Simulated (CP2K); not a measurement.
# Core excitations of thiirane

Wanted: line positions and strengths at the S L₂,₃ and C K edges of thiirane.

Calculated with CP2K 2026.2; linear-response TDDFT with core-valence separation, all-electron GAPW.

Report form: the programs' logs are mostly left out.

## Step 1: The structure

Bond lengths: C1–C2 1.496 Å, C1–S3 1.725 Å, C2–S3 1.725 Å, C1–H4 1.083 Å, C1–H5 1.083 Å, C2–H6 1.083 Å, C2–H7 1.083 Å. Angles: C1–C2–S3 64.3°, C1–C2–H6 118.4°, C1–C2–H7 118.4°, S3–C2–H6 115.7°, S3–C2–H7 115.7°, H6–C2–H7 114.8°, C2–C1–S3 64.3°, C2–C1–H4 118.4°, C2–C1–H5 118.4°, S3–C1–H4 115.7°, S3–C1–H5 115.7°, H4–C1–H5 114.8°, C1–S3–C2 51.4°.

## Step 2: Relaxing the start structure

The start structure is a rough guess, built from the bonding pattern.

Input file run.inp:

```
&GLOBAL
  PROJECT mol
  RUN_TYPE GEO_OPT
  PRINT_LEVEL LOW
&END GLOBAL
&MOTION
  &GEO_OPT
    OPTIMIZER BFGS
    MAX_ITER 60
    MAX_FORCE 6.0E-4
    MAX_DR 6.0E-3
    RMS_DR 3.0E-3
  &END GEO_OPT
&END MOTION
&FORCE_EVAL
  &DFT
    BASIS_SET_FILE_NAME BASIS_MOLOPT_UZH
    POTENTIAL_FILE_NAME POTENTIAL_UZH
    CHARGE 0
    &MGRID
      CUTOFF 320
      REL_CUTOFF 40
    &END MGRID
    &SCF
      EPS_SCF 1.0E-6
      MAX_SCF 60
    &END SCF
    &XC
      &XC_FUNCTIONAL PBE
      &END XC_FUNCTIONAL
    &END XC
  &END DFT
  &SUBSYS
    &CELL
      ABC 10 10 10
      PERIODIC XYZ
    &END CELL
    &TOPOLOGY
      &CENTER_COORDINATES
      &END CENTER_COORDINATES
    &END TOPOLOGY
    &COORD
      C     0.748100   -0.059600   -0.028900
      C    -0.747600   -0.036000   -0.062300
      S    -0.006000    1.076700    1.027900
      H     1.239600   -0.894900    0.453500
      H     1.289000    0.364500   -0.865400
      H    -1.236900    0.404400   -0.921800
      H    -1.286200   -0.855100    0.397000
    &END COORD
    &KIND C
      BASIS_SET TZV2P-MOLOPT-PBE-GTH-q4
      POTENTIAL GTH-PBE-q4
    &END KIND
    &KIND S
      BASIS_SET TZV2P-MOLOPT-PBE-GTH-q6
      POTENTIAL GTH-PBE-q6
    &END KIND
    &KIND H
      BASIS_SET TZV2P-MOLOPT-PBE-GTH-q1
      POTENTIAL GTH-PBE-q1
    &END KIND
  &END SUBSYS
&END FORCE_EVAL
```

Started as:

```sh
> OMP_NUM_THREADS=2 cp2k.psmp -i run.inp -o run.out
```

It took 34 s on 2 threads of Arm Neoverse V1, shared host; peak memory 0.58 GiB.

The optimisation converged. Bond lengths (Å): C1–C2 1.490, C1–S3 1.821, C2–S3 1.820, C–H 1.091.

## Step 3: S L₂,₃ edge, PBEh(45%), aug-cc-pVTZ

One atom of each bonding pattern is excited: S3 (bonded to 2 C).

Input file run.inp:

```
&GLOBAL
  PROJECT mol
  RUN_TYPE ENERGY
  PRINT_LEVEL LOW
&END GLOBAL
&FORCE_EVAL
  &DFT
    BASIS_SET_FILE_NAME EMSL_BASIS_SETS
    POTENTIAL_FILE_NAME POTENTIAL
    AUTO_BASIS RI_XAS MEDIUM
    CHARGE 0
    &MGRID
      CUTOFF 300
      REL_CUTOFF 50
      NGRIDS 5
    &END MGRID
    &QS
      METHOD GAPW
    &END QS
    &POISSON
      PERIODIC NONE
      PSOLVER WAVELET
    &END POISSON
    &SCF
      SCF_GUESS ATOMIC
      EPS_SCF 1.0E-07
      MAX_SCF 60
    &END SCF
    &RELATIVISTIC
      METHOD ZORA
      ZORA_TYPE MP
      TRANSFORMATION ATOM
    &END RELATIVISTIC
    &XC
      &XC_FUNCTIONAL
        &HYB_GGA_XC_PBEH
          _BETA 0.45
        &END HYB_GGA_XC_PBEH
      &END XC_FUNCTIONAL
      &HF
        FRACTION 0.45
        &MEMORY
          MAX_MEMORY 3000
        &END MEMORY
      &END HF
    &END XC
    &XAS_TDP
      &DONOR_STATES
        DEFINE_EXCITED BY_INDEX
        ATOM_LIST 3
        STATE_TYPES 2p
        N_SEARCH 7
        LOCALIZE
      &END DONOR_STATES
      TAMM_DANCOFF T
      N_EXCITED 16
      EXCITATIONS RCS_SINGLET
      EXCITATIONS RCS_TRIPLET
      SOC
      GRID S 150 200
      &KERNEL
        RI_REGION 3
        &XC_FUNCTIONAL
          &HYB_GGA_XC_PBEH
            _BETA 0.45
          &END HYB_GGA_XC_PBEH
        &END XC_FUNCTIONAL
        &EXACT_EXCHANGE
          FRACTION 0.45
        &END EXACT_EXCHANGE
      &END KERNEL
    &END XAS_TDP
    &LOCALIZE
    &END LOCALIZE
  &END DFT
  &SUBSYS
    &CELL
      ABC 11 11 11
      PERIODIC NONE
    &END CELL
    &TOPOLOGY
      &CENTER_COORDINATES
      &END CENTER_COORDINATES
    &END TOPOLOGY
    &COORD
      C     0.744463   -0.068392   -0.037361
      C    -0.744520   -0.042173   -0.067834
      S    -0.003549    1.146773    1.094734
      H     1.234354   -0.915281    0.444315
      H     1.283370    0.354729   -0.885903
      H    -1.232278    0.397378   -0.938758
      H    -1.281841   -0.873034    0.390807
    &END COORD
    &KIND C
      BASIS_SET aug-cc-pVTZ
      POTENTIAL ALL
    &END KIND
    &KIND S
      BASIS_SET aug-cc-pVTZ
      POTENTIAL ALL
    &END KIND
    &KIND H
      BASIS_SET aug-cc-pVTZ
      POTENTIAL ALL
    &END KIND
  &END SUBSYS
&END FORCE_EVAL
```

The job ended after 83 s (2 threads; peak memory 3 GiB).

234 basis functions. The leading line of an atom is its first one with 35 % of the strongest within 2.5 eV of its lowest line over the strength cut. The first lines with a strength over 0.0003, states within 0.01 eV together:

| atom | energy (eV) | states | strength, one atom |
| --- | --- | --- | --- |
| S3 (bonded to 2 C) | 162.01 | 1 | 0.0024 |
|  | 162.13 | 1 | 0.0008 |
|  | 162.43 | 1 | 0.0014 |
|  | 162.66 | 2 | 0.0006 |
|  | 163.18 | 3 | 0.0007 |
|  | 163.25 | 1 | 0.0008 |
|  | 163.32 | 1 | 0.0029 |

Broadened with Gaussians of full width 0.5 eV, alike atoms added (oscillator strength per eV; rows of zeros left out):

| E (eV) | sum |
| --- | --- |
| 161.75 | 0.003 |
| 162.00 | 0.006 |
| 162.25 | 0.006 |
| 162.50 | 0.004 |
| 162.75 | 0.003 |
| 163.00 | 0.007 |
| 163.25 | 0.018 |
| 163.50 | 0.015 |
| 163.75 | 0.005 |
| 164.00 | 0.006 |
| 164.25 | 0.017 |
| 164.50 | 0.015 |
| 164.75 | 0.007 |
| 165.00 | 0.005 |
| 165.25 | 0.003 |
| 165.50 | 0.002 |
| 165.75 | 0.002 |
| 166.00 | 0.006 |
| 166.25 | 0.006 |
| 166.50 | 0.004 |
| 166.75 | 0.003 |
| 167.00 | 0.004 |
| 167.25 | 0.006 |
| 167.50 | 0.007 |
| 167.75 | 0.007 |
| 168.00 | 0.009 |
| 168.25 | 0.009 |
| 168.50 | 0.013 |
| 168.75 | 0.014 |
| 169.00 | 0.007 |

## Step 4: GW2X correction, S L₂,₃ edge

Changed: GW2X switched on. The orbitals of the earlier run with this functional and basis are copied in, so most of the SCF is skipped.

run.inp: that of step 3 with these lines changed.

```diff
@@ -24,3 +24,3 @@
     &SCF
-      SCF_GUESS ATOMIC
+      SCF_GUESS RESTART
       EPS_SCF 1.0E-07
@@ -71,2 +71,4 @@
       &END KERNEL
+      &GW2X
+      &END GW2X
     &END XAS_TDP
```

It took 44 s on 2 threads; peak memory 3.4 GiB; 80 s of CPU time.

The closing ENERGY line (-477.157 Ha) differs from the SCF total energy (-478.187 Ha); it is printed after the GW2X step and isn't used here.

The lowest line over the strength cut lies at 163.86 eV, against 162.01 eV (PBEh(45%), aug-cc-pVTZ).

Core ionisation energies at this level: S3 168.47/168.50/169.60 eV; the 2p½ level lies 1.11 eV above the 2p3/2 pair.

## Step 5: C K edge, PBEh(45%), aug-cc-pVTZ

One atom of each bonding pattern is excited: C1 (bonded to C, S and 2 H), counted 2 times.

run.inp: that of step 4 with these lines changed.

```diff
@@ -24,3 +24,3 @@
     &SCF
-      SCF_GUESS RESTART
+      SCF_GUESS ATOMIC
       EPS_SCF 1.0E-07
@@ -28,7 +28,2 @@
     &END SCF
-    &RELATIVISTIC
-      METHOD ZORA
-      ZORA_TYPE MP
-      TRANSFORMATION ATOM
-    &END RELATIVISTIC
     &XC
@@ -49,4 +44,4 @@
         DEFINE_EXCITED BY_INDEX
-        ATOM_LIST 3
-        STATE_TYPES 2p
+        ATOM_LIST 1
+        STATE_TYPES 1s
         N_SEARCH 7
@@ -55,7 +50,4 @@
       TAMM_DANCOFF T
-      N_EXCITED 16
-      EXCITATIONS RCS_SINGLET
-      EXCITATIONS RCS_TRIPLET
-      SOC
-      GRID S 150 200
+      N_EXCITED 30
+      GRID C 150 200
       &KERNEL
@@ -71,4 +63,2 @@
       &END KERNEL
-      &GW2X
-      &END GW2X
     &END XAS_TDP
```

It took 78 s on 2 threads; peak memory 3.1 GiB.

234 basis functions. The leading line of an atom is its first one with 35 % of the strongest within 2.5 eV of its lowest line over the strength cut. The first lines with a strength over 0.0015, states within 0.01 eV together:

| atom | energy (eV) | states | strength, one atom |
| --- | --- | --- | --- |
| C1 (bonded to C, S and 2 H), 2 alike | 282.87 | 1 | 0.0500 |
|  | 284.82 | 1 | 0.0061 |
|  | 285.21 | 1 | 0.0206 |
|  | 285.24 | 1 | 0.0036 |
|  | 285.84 | 1 | 0.0048 |
|  | 286.87 | 1 | 0.0039 |
|  | 287.09 | 1 | 0.0094 |

On this uncorrected scale the thresholds (GW2X ionisation energy less its shift, from the run below) lie at C1 287.0 eV; lines above them are discretised continuum.

Broadened with Gaussians of full width 0.5 eV, alike atoms added (oscillator strength per eV; rows of zeros left out):

| E (eV) | sum |
| --- | --- |
| 282.25 | 0.003 |
| 282.50 | 0.043 |
| 282.75 | 0.161 |
| 283.00 | 0.153 |
| 283.25 | 0.037 |
| 283.50 | 0.002 |
| 284.25 | 0.001 |
| 284.50 | 0.008 |
| 284.75 | 0.030 |
| 285.00 | 0.070 |
| 285.25 | 0.093 |
| 285.50 | 0.043 |
| 285.75 | 0.021 |
| 286.00 | 0.014 |
| 286.25 | 0.003 |
| 286.50 | 0.005 |
| 286.75 | 0.025 |
| 287.00 | 0.066 |
| 287.25 | 0.095 |
| 287.50 | 0.063 |
| 287.75 | 0.027 |
| 288.00 | 0.022 |
| 288.25 | 0.009 |
| 288.50 | 0.008 |
| 288.75 | 0.020 |
| 289.00 | 0.033 |
| 289.25 | 0.065 |
| 289.50 | 0.067 |
| 289.75 | 0.026 |
| 290.00 | 0.012 |
| 290.25 | 0.007 |
| 290.50 | 0.005 |
| 290.75 | 0.008 |
| 291.00 | 0.010 |
| 291.25 | 0.030 |
| 291.50 | 0.036 |
| 291.75 | 0.042 |
| 292.00 | 0.079 |
| 292.25 | 0.058 |
| 292.50 | 0.019 |
| 292.75 | 0.005 |
| 293.00 | 0.007 |

## Step 6: GW2X correction, C K edge

Changed: GW2X switched on. The orbitals of the earlier run with this functional and basis are copied in, so most of the SCF is skipped.

run.inp: that of step 5 with these lines changed.

```diff
@@ -24,3 +24,3 @@
     &SCF
-      SCF_GUESS ATOMIC
+      SCF_GUESS RESTART
       EPS_SCF 1.0E-07
@@ -63,2 +63,4 @@
       &END KERNEL
+      &GW2X
+      &END GW2X
     &END XAS_TDP
```

The job ended after 38 s (2 threads; peak memory 3.2 GiB).

The closing ENERGY line (-475.603 Ha) differs from the SCF total energy (-476.634 Ha); it is printed after the GW2X step and isn't used here.

Against PBEh(45%) in aug-cc-pVTZ, the leading line moves by +4.48 eV, to 287.35 eV.

| atom | GW2X shift (eV) | core ionisation energy (eV) | leading line (eV) | term value (eV) |
| --- | --- | --- | --- | --- |
| C1 | 4.48 | 291.45 | 287.35 | 4.10 |

## Step 7: Another functional, S L₂,₃ edge

Changed: functional from PBEh(45%) to PBE0.

run.inp: that of step 3 with these lines changed.

```diff
@@ -36,3 +36,2 @@
         &HYB_GGA_XC_PBEH
-          _BETA 0.45
         &END HYB_GGA_XC_PBEH
@@ -40,3 +39,3 @@
       &HF
-        FRACTION 0.45
+        FRACTION 0.25
         &MEMORY
@@ -64,3 +63,2 @@
           &HYB_GGA_XC_PBEH
-            _BETA 0.45
           &END HYB_GGA_XC_PBEH
@@ -68,3 +66,3 @@
         &EXACT_EXCHANGE
-          FRACTION 0.45
+          FRACTION 0.25
         &END EXACT_EXCHANGE
```

The job ended after 83 s (2 threads; peak memory 3 GiB).

The lowest line over the strength cut lies at 158.42 eV, against 162.01 eV (PBEh(45%), aug-cc-pVTZ).

## Step 8: Another functional, C K edge

Changed: functional from PBEh(45%) to PBE.

run.inp: that of step 5 with these lines changed.

```diff
@@ -30,12 +30,5 @@
       &XC_FUNCTIONAL
-        &HYB_GGA_XC_PBEH
-          _BETA 0.45
-        &END HYB_GGA_XC_PBEH
+        &PBE
+        &END PBE
       &END XC_FUNCTIONAL
-      &HF
-        FRACTION 0.45
-        &MEMORY
-          MAX_MEMORY 3000
-        &END MEMORY
-      &END HF
     &END XC
@@ -55,9 +48,5 @@
         &XC_FUNCTIONAL
-          &HYB_GGA_XC_PBEH
-            _BETA 0.45
-          &END HYB_GGA_XC_PBEH
+          &PBE
+          &END PBE
         &END XC_FUNCTIONAL
-        &EXACT_EXCHANGE
-          FRACTION 0.45
-        &END EXACT_EXCHANGE
       &END KERNEL
```

The job ended after 26 s (2 threads; peak memory 1.3 GiB).

Against PBEh(45%) in aug-cc-pVTZ, the leading line moves by -13.41 eV, to 269.46 eV; the strength of C1's goes from 0.0500 to 0.0100, so the two may not be the same state. The next line of C1 over the strength cut lies 0.39 eV higher, against 1.95.

## Step 9: GW2X on another functional, S L₂,₃ edge

Changed: functional from PBEh(45%) to PBE0 and GW2X switched on. The orbitals of the earlier run with this functional and basis are copied in, so most of the SCF is skipped.

run.inp: that of step 3 with these lines changed.

```diff
@@ -24,3 +24,3 @@
     &SCF
-      SCF_GUESS ATOMIC
+      SCF_GUESS RESTART
       EPS_SCF 1.0E-07
@@ -36,3 +36,2 @@
         &HYB_GGA_XC_PBEH
-          _BETA 0.45
         &END HYB_GGA_XC_PBEH
@@ -40,3 +39,3 @@
       &HF
-        FRACTION 0.45
+        FRACTION 0.25
         &MEMORY
@@ -64,3 +63,2 @@
           &HYB_GGA_XC_PBEH
-            _BETA 0.45
           &END HYB_GGA_XC_PBEH
@@ -68,5 +66,7 @@
         &EXACT_EXCHANGE
-          FRACTION 0.45
+          FRACTION 0.25
         &END EXACT_EXCHANGE
       &END KERNEL
+      &GW2X
+      &END GW2X
     &END XAS_TDP
```

Wall time 44 s (2 threads); peak memory 3.4 GiB.

The closing ENERGY line (-477.150 Ha) differs from the SCF total energy (-478.148 Ha); it is printed after the GW2X step and isn't used here.

The lowest line over the strength cut lies at 165.53 eV, against 162.01 eV (PBEh(45%), aug-cc-pVTZ).

Core ionisation energies at this level: S3 168.48/168.50/169.58 eV; the 2p½ level lies 1.09 eV above the 2p3/2 pair.

## Step 10: Another basis, C K edge

Changed: basis from aug-cc-pVTZ to pc-2.

run.inp: that of step 5 with these lines changed.

```diff
@@ -86,3 +86,3 @@
     &KIND C
-      BASIS_SET aug-cc-pVTZ
+      BASIS_SET pc-2
       POTENTIAL ALL
@@ -90,3 +90,3 @@
     &KIND S
-      BASIS_SET aug-cc-pVTZ
+      BASIS_SET pc-2
       POTENTIAL ALL
@@ -94,3 +94,3 @@
     &KIND H
-      BASIS_SET aug-cc-pVTZ
+      BASIS_SET pc-2
       POTENTIAL ALL
```

It took 36 s on 2 threads; peak memory 1.4 GiB.

Against PBEh(45%) in aug-cc-pVTZ, the leading line moves by -0.05 eV, to 282.82 eV. The next line of C1 over the strength cut lies 2.25 eV higher, against 1.95.

| atom | energy (eV) | states | strength, one atom |
| --- | --- | --- | --- |
| C1 (bonded to C, S and 2 H), 2 alike | 282.82 | 1 | 0.0506 |
|  | 285.07 | 1 | 0.0067 |
|  | 285.37 | 1 | 0.0276 |
|  | 285.51 | 1 | 0.0075 |

## Step 11: Another basis, S L₂,₃ edge

Changed: basis from aug-cc-pVTZ to aug-pc-1.

run.inp: that of step 3 with these lines changed.

```diff
@@ -94,3 +94,3 @@
     &KIND C
-      BASIS_SET aug-cc-pVTZ
+      BASIS_SET aug-pc-1
       POTENTIAL ALL
@@ -98,3 +98,3 @@
     &KIND S
-      BASIS_SET aug-cc-pVTZ
+      BASIS_SET aug-pc-1
       POTENTIAL ALL
@@ -102,3 +102,3 @@
     &KIND H
-      BASIS_SET aug-cc-pVTZ
+      BASIS_SET aug-pc-1
       POTENTIAL ALL
```

Elapsed: 31 s, on 2 threads; peak memory 1.2 GiB.

The lowest line over the strength cut lies at 162.42 eV, against 162.01 eV (PBEh(45%), aug-cc-pVTZ).

| atom | energy (eV) | states | strength, one atom |
| --- | --- | --- | --- |
| S3 (bonded to 2 C) | 162.42 | 1 | 0.0015 |
|  | 162.61 | 1 | 0.0016 |
|  | 163.34 | 1 | 0.0060 |
|  | 163.39 | 1 | 0.0019 |

## Step 12: The S L₂,₃ edge level by level

| level | exact exchange (%) | S3 (eV) |
| --- | --- | --- |
| PBE0 | 25 | 158.5 |
| PBEh(45%) | 45 | 162.1 |
| PBE0 + GW2X | 25 | 165.6 |
| PBEh(45%) + GW2X | 45 | 164.0 |

First maxima of the broadened partial spectra.

## Step 13: The C K edge level by level

| level | exact exchange (%) | C1 (eV) |
| --- | --- | --- |
| PBE | 0 | 269.46 |
| PBEh(45%) | 45 | 282.87 |
| PBEh(45%) + GW2X | 45 | 287.35 |

Leading lines.

## Step 14: What came out

| Item | Value |
| --- | --- |
| C 1s ionisation energy, PBEh(45%) + GW2X | C1 291.45 eV |
| S L₂,₃ edge, leading lines, PBEh(45%) + GW2X | S3 165.26 eV |
| C K edge, leading lines, PBEh(45%) + GW2X | C1 287.35 eV |

In words: At the C K edge the leading line of C1 moves from 269.5 eV (PBE) to 282.9 eV (PBEh(45%)); with GW2X it lies at 287.4 eV (PBEh(45%)). Lines are vertical, at one geometry, with no vibrational structure. GW2X ionisation energies and lines can be off by 1 to 2 eV either way, and a good line position may hide errors that cancel. Rydberg lines, and the discretised continuum above threshold, depend on the basis and the box.

[Logs are printed without paths, hosts, clocks, repeated set-up lines and the standing remarks that a program may print on its own settings, such as how far it seeks lower states.]

[Hosts, paths, dates, database ids (printed as entryN), source tags and the programs' standing remarks are cut or masked in the printed files.]
